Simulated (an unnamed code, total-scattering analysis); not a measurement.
## From input file to S(Q): BeF2

Aim: the structure of BeF2 at 1100 K, and the X-ray and neutron patterns it would give.

Method: ab initio molecular dynamics with the unnamed code (PBE, plane waves, PAW set soft_1, Nose-Hoover chain, no spin, fixed volume). Composition: Be 33.3, F 66.7 atom %; 72 atoms. The average runs over 1.12 ps of 72 atoms, so shells between rare elements are rough. Mean temperature 1152 K, largest m.s.d. 0.46 Å², energy drift -4 meV an atom (last third less first, no steady trend); the first quarter of the run is discarded. Preparation: a classical melt of SiO2 with the elements renamed and the cell rescaled, then 0.5 ps at 1430 K with a cheaper basis and a friction of 10 ps⁻¹ (mean temperature of the first stage 1353 K), too short to forget the start in full. So short a stretch relaxes bonds and nearest shells but still remembers its start.

## The run

The step of 1.5 fs has to resolve the fastest vibration, that of the lightest atoms and stiffest bonds. The volume is fixed, since the run is too short for a cell to find its own; the mean pressure then hints how far the functional is from its own density, with errors up to a few GPa from cell size, k-points and loose SCF steps (the program warns of the last). One k-point, Γ, is the usual economy for a cell of this size. Smeared occupations keep the forces smooth should levels come near the Fermi energy.

The input, input.yaml:

```yaml
crystal:
  lattice:
    - [9.8674, 0.0, 0.0]
    - [0.0, 9.8674, 0.0]
    - [0.0, 0.0, 9.8674]
  atoms:
    - { symbol: Be, position: [0.53957, 0.19819, 0.28449] }
    - { symbol: Be, position: [0.00895, 0.86713, 0.78369] }
    - { symbol: Be, position: [0.17274, 0.01025, 0.95823] }
    - { symbol: Be, position: [0.78368, 0.94939, 0.55663] }
[... 66 atom lines left out ...]
    - { symbol: F, position: [0.44266, 0.98499, 0.42463] }
    - { symbol: F, position: [0.14862, 0.68162, 0.42638] }
kpoints:
  mp_grid: { grid: [1, 1, 1] }
scf:
  occupations: { method: fermi_dirac, width: 0.0948 }
hamiltonian:
  xc: pbe
  pseudopotentials: { kind: paw, paw: { folder: soft_1 } }
output:
  forces: true
  stress: true
md:
  timestep: 1.5
  n_steps: 985
  ensemble: nvt_nose_hoover
  temperature: 1100.0
  initial_velocities: maxwell_boltzmann
  seed: 7
```

```console
$ dft run input.yaml --threads 4 --pin off --max-ram 10240MiB --backend cpu --events-out ev --progress --plain --runs-dir out
```

```text
Warning: md: disabling space-group detection — thermal motion breaks the input geometry's symmetry, so no spatial operation reduces the k-mesh or symmetrises the density; time reversal is kept, so that k and −k are [...]
Warning: output.stress: scf.convergence.dr2_threshold = 7.2e-8 eV (the default of an md: trajectory) is looser than the 7.2e-9 eV advised for a printed stress (1e-10 eV for each atom of the cell: 72). What an SCF [...]
Warning: RAYON_NUM_THREADS=4 ignored (pool sized by the plan → 4); use --threads N
Engine: dft, x86_64-unknown-linux-gnu
Pseudopotential: Be, paw, valence charge 2, recommended cutoff 420 eV (normal), soft_1/Be.paw
Pseudopotential: F, paw, valence charge 7, recommended cutoff 420 eV (normal), soft_1/F.paw
Functional definition: PBE
Crystal: 72 atoms, lattice volume = 960.745 Å³
Basis set: ecut = 420 eV, 18805 PW (Γ), exchange–correlation on 144×144×144 points (8 copies of the dense FFT grid, shifted against one another)
Bands: 264, of which v1, the nominal top of the filled ones, is band 192 counted from 1 (191 counted from 0)
k-points: 1
[... other set-up lines, SCF lines and steps between those shown are left out ...]
md step     0: t =     0.00 fs  T =  1100.0 K  F+E_penalty+E_count = -41114.19807210 eV  E_kin = 10.095206 eV  conserved = -41104.10286618 eV  P_inst = 2.2330 GPa  (11 SCF iters)
md step     1: t =     1.50 fs  T =  1124.5 K  F+E_penalty+E_count = -41114.42592865 eV  E_kin = 10.319876 eV  conserved = -41104.10603928 eV  P_inst = 2.1809 GPa  (9 SCF iters)
md step    39: t =    58.50 fs  T =  1213.4 K  F+E_penalty+E_count = -41115.70055641 eV  E_kin = 11.135684 eV  conserved = -41104.10576175 eV  P_inst = 0.6907 GPa  (4 SCF iters)
md step    78: t =   117.00 fs  T =  1129.9 K  F+E_penalty+E_count = -41116.09389365 eV  E_kin = 10.369471 eV  conserved = -41104.11070571 eV  P_inst = 2.1454 GPa  (5 SCF iters)
md step   117: t =   175.50 fs  T =  1072.2 K  F+E_penalty+E_count = -41116.79206861 eV  E_kin = 9.840335 eV  conserved = -41104.12025833 eV  P_inst = 0.1252 GPa  (4 SCF iters)
md step   156: t =   234.00 fs  T =  1057.6 K  F+E_penalty+E_count = -41117.12255374 eV  E_kin = 9.706163 eV  conserved = -41104.12200782 eV  P_inst = 1.1630 GPa  (5 SCF iters)
md step   195: t =   292.50 fs  T =  1063.0 K  F+E_penalty+E_count = -41117.24019250 eV  E_kin = 9.755605 eV  conserved = -41104.11957588 eV  P_inst = 0.6918 GPa  (5 SCF iters)
md step   234: t =   351.00 fs  T =  1131.4 K  F+E_penalty+E_count = -41117.64352212 eV  E_kin = 10.382977 eV  conserved = -41104.11771219 eV  P_inst = 0.8669 GPa  (5 SCF iters)
md step   273: t =   409.50 fs  T =   989.3 K  F+E_penalty+E_count = -41115.98451099 eV  E_kin = 9.079227 eV  conserved = -41104.10500368 eV  P_inst = 1.2850 GPa  (4 SCF iters)
md step   312: t =   468.00 fs  T =  1156.4 K  F+E_penalty+E_count = -41117.07989643 eV  E_kin = 10.613213 eV  conserved = -41104.12759095 eV  P_inst = 0.5230 GPa  (4 SCF iters)
md step   351: t =   526.50 fs  T =  1159.6 K  F+E_penalty+E_count = -41116.57927035 eV  E_kin = 10.642120 eV  conserved = -41104.11962951 eV  P_inst = 1.2027 GPa  (5 SCF iters)
md step   390: t =   585.00 fs  T =  1185.1 K  F+E_penalty+E_count = -41115.86873392 eV  E_kin = 10.875899 eV  conserved = -41104.11514250 eV  P_inst = 0.9253 GPa  (9 SCF iters)
md step   429: t =   643.50 fs  T =  1309.3 K  F+E_penalty+E_count = -41115.51950644 eV  E_kin = 12.016366 eV  conserved = -41104.11253824 eV  P_inst = 2.8730 GPa  (5 SCF iters)
md step   468: t =   702.00 fs  T =  1331.6 K  F+E_penalty+E_count = -41114.93378798 eV  E_kin = 12.220771 eV  conserved = -41104.09560201 eV  P_inst = 0.8986 GPa  (5 SCF iters)
md step   507: t =   760.50 fs  T =  1229.0 K  F+E_penalty+E_count = -41114.76703855 eV  E_kin = 11.278712 eV  conserved = -41104.10066858 eV  P_inst = 0.4756 GPa  (5 SCF iters)
md step   546: t =   819.00 fs  T =  1108.8 K  F+E_penalty+E_count = -41115.61256282 eV  E_kin = 10.175822 eV  conserved = -41104.10625102 eV  P_inst = 0.2870 GPa  (5 SCF iters)
md step   585: t =   877.50 fs  T =  1107.2 K  F+E_penalty+E_count = -41116.67701243 eV  E_kin = 10.160887 eV  conserved = -41104.10888612 eV  P_inst = 1.4841 GPa  (5 SCF iters)
md step   624: t =   936.00 fs  T =  1155.6 K  F+E_penalty+E_count = -41117.59673361 eV  E_kin = 10.605294 eV  conserved = -41104.11917732 eV  P_inst = 1.5439 GPa  (5 SCF iters)
md step   663: t =   994.50 fs  T =  1017.8 K  F+E_penalty+E_count = -41116.66206671 eV  E_kin = 9.340658 eV  conserved = -41104.10755427 eV  P_inst = 1.1045 GPa  (5 SCF iters)
md step   702: t =  1053.00 fs  T =  1039.5 K  F+E_penalty+E_count = -41117.18514490 eV  E_kin = 9.540016 eV  conserved = -41104.12166014 eV  P_inst = -0.0969 GPa  (5 SCF iters)
md step   741: t =  1111.50 fs  T =  1124.0 K  F+E_penalty+E_count = -41117.95532249 eV  E_kin = 10.315415 eV  conserved = -41104.11497899 eV  P_inst = -0.3366 GPa  (5 SCF iters)
md step   780: t =  1170.00 fs  T =  1191.5 K  F+E_penalty+E_count = -41118.15734259 eV  E_kin = 10.935347 eV  conserved = -41104.11041360 eV  P_inst = 2.5764 GPa  (8 SCF iters)
md step   819: t =  1228.50 fs  T =   993.5 K  F+E_penalty+E_count = -41115.63344216 eV  E_kin = 9.117797 eV  conserved = -41104.10732291 eV  P_inst = 0.4007 GPa  (4 SCF iters)
md step   858: t =  1287.00 fs  T =  1153.9 K  F+E_penalty+E_count = -41115.73308870 eV  E_kin = 10.590163 eV  conserved = -41104.10461958 eV  P_inst = 1.6431 GPa  (5 SCF iters)
md step   897: t =  1345.50 fs  T =  1244.5 K  F+E_penalty+E_count = -41115.61986769 eV  E_kin = 11.421166 eV  conserved = -41104.10797822 eV  P_inst = 0.0140 GPa  (4 SCF iters)
md step   936: t =  1404.00 fs  T =  1293.4 K  F+E_penalty+E_count = -41116.07767485 eV  E_kin = 11.870105 eV  conserved = -41104.10465488 eV  P_inst = 0.5159 GPa  (5 SCF iters)
md step   975: t =  1462.50 fs  T =  1040.2 K  F+E_penalty+E_count = -41114.87478792 eV  E_kin = 9.546391 eV  conserved = -41104.10098328 eV  P_inst = 0.4143 GPa  (4 SCF iters)
[... last step's energies and forces left out ...]
--- MD trajectory: 985 steps, t = 0.0 → 1477.5 fs ---
  final state: T = 1233.8 K   F+E_penalty+E_count = -41116.99612673 eV   E_kin = 11.322874 eV
  conserved energy: peak-to-peak 7.056e-2 eV (9.800e-4 eV/atom) over 1477.5 fs
```

Run time: 57 min on 4 threads of Intel(R) Xeon(R) 6975P-C (Granite Rapids) (shared host), peak memory 1.3 GiB.

## Analysis

The totals are in Faber–Ziman form. Below 4 Å⁻¹ the partials are summed on the cell's own reciprocal vectors (from 0.64 Å⁻¹) and folded with a Gaussian of σ = 0.14 Å⁻¹; above it they are transforms of g(r) out to 6.7 Å, tapered over the last 40 %. The fold lowers sharp peaks, and with so few vectors their positions are good to about 0.1 Å⁻¹. X-rays take neutral-atom form factors, neutrons coherent lengths (Be 7.79, F 5.654 fm). G(r) = 4πrρ₀[g(r) − 1] carries the resolution of a Lorch-windowed transform up to 20 Å⁻¹. The patterns are simulated, not measured. The cell is small: beyond half the box only the part of each shell inside it is counted, and low-Q values rest on few vectors. It is averaged over 124 frames.

| T (K) | state | density (g/cm³) | first clear X-ray maximum (Å⁻¹) | its height (X-ray) | first clear neutron maximum (Å⁻¹) | its height (neutron) | Be–F (Å) | F around Be | F–F (Å) | held | D over the elements, rough (10⁻⁹ m²/s) |
| --- | --- | --- | --- | --- | --- | --- | --- | --- | --- | --- | --- |
| 1100 | melt, short run | 1.950 | 2.94 | 1.65 | 1.63 | 1.49 | 1.55 | 4.00 | 2.55 | volume, 1.0 GPa mean | - |

X-ray S(Q):

```
Q (Å⁻¹)  1100 K
    0.8    0.19
    1.1    0.34
    1.4    0.66
    1.7    0.82
    2.0    0.47
    2.3    0.40
    2.6    0.87
    2.9    1.63
    3.2    1.24
    3.5    0.97
    3.8    0.75
    4.1    0.72
    4.4    0.80
    4.7    0.97
    5.0    1.25
    5.3    1.44
    5.6    1.35
    5.9    1.08
    6.2    0.84
    6.5    0.76
    6.8    0.76
    7.1    0.81
    7.4    0.91
    7.7    1.03
    8.0    1.12
    8.3    1.12
    8.6    1.07
    8.9    1.03
```

At 1100 K the maxima of S(Q), Q in Å⁻¹ (height), are X-ray: 2.94 (1.65), 5.36 (1.45), 8.16 (1.13); neutron: 1.63 (1.49), 5.15 (1.45), 8.49 (1.12), 12.96 (1.07). Weak or low-Q maxima rest on few vectors and may or may not be a real pre-peak: X-ray 1.61 (0.90). Its shells:

| pair | first peak (Å) | g there | first minimum (Å) | g there | neighbours | X-ray weight (f = Z) | neutron weight |
| --- | --- | --- | --- | --- | --- | --- | --- |
| Be–F | 1.55 | 9.5 | 2.24 | 0.01 | 4.0 F per Be, 2.0 Be per F | 0.30 | 0.48 |
| F–F | 2.55 | 3.3 | 3.16 | 0.51 | 6.9 | 0.67 | 0.35 |
| Be–Be | 2.97 | 3.3 | 3.56 | 0.11 | 4.0 | 0.03 | 0.17 |

Bonded neighbours (only these pairs count: cutoffs Be–F 2.24 Å): Be: 3 0.8 %, 4 99 %; F: 2 99 %. F–Be–F peak at 106° and Be–F–Be peak at 130°. These counts come from 15 frames.

The tapered transform alone would put 1.50 at the X-ray maximum of 2.94 Å⁻¹, where the reciprocal vectors give 1.65: a cut in r lowers sharp peaks, which is why the direct sum is used there.

**Reading.** The first Be–F shell holds 4.0 F at 1.55 Å, and g falls to nearly zero behind it. The first F–F shell holds 6.9 F at 2.55 Å, with no empty gap behind it. In Bhatia–Thornton form S_CC/(c₁c₂) peaks at 2.90 Å⁻¹ with 2.91, the mark of chemical order: unlike neighbours are preferred. Unlike atoms are nearest: the pair functions peak at 1.55 Å (Be–F) and 2.55 Å (F–F). The ratio of these peaks, 1.64 (±0.04), compares with 1.73 for a triangle, 1.63 for a tetrahedron and 1.41 for an octahedron, and Be has 4.0 anions. The weights that differ most between the probes (X-ray, neutron): F–F 0.67 and 0.35, Be–F 0.30 and 0.48 and Be–Be 0.03 and 0.17. The first neutron maximum, at 1.63 Å⁻¹, has Q r₁ = 2.6, far below the 7.7 of dense packing: it marks order on a period of 3.9 Å, between structural units.

[Logs are printed without paths, hosts, clocks, repeated set-up lines and the standing remarks that a program may print on its own settings, such as how far it seeks lower states.]
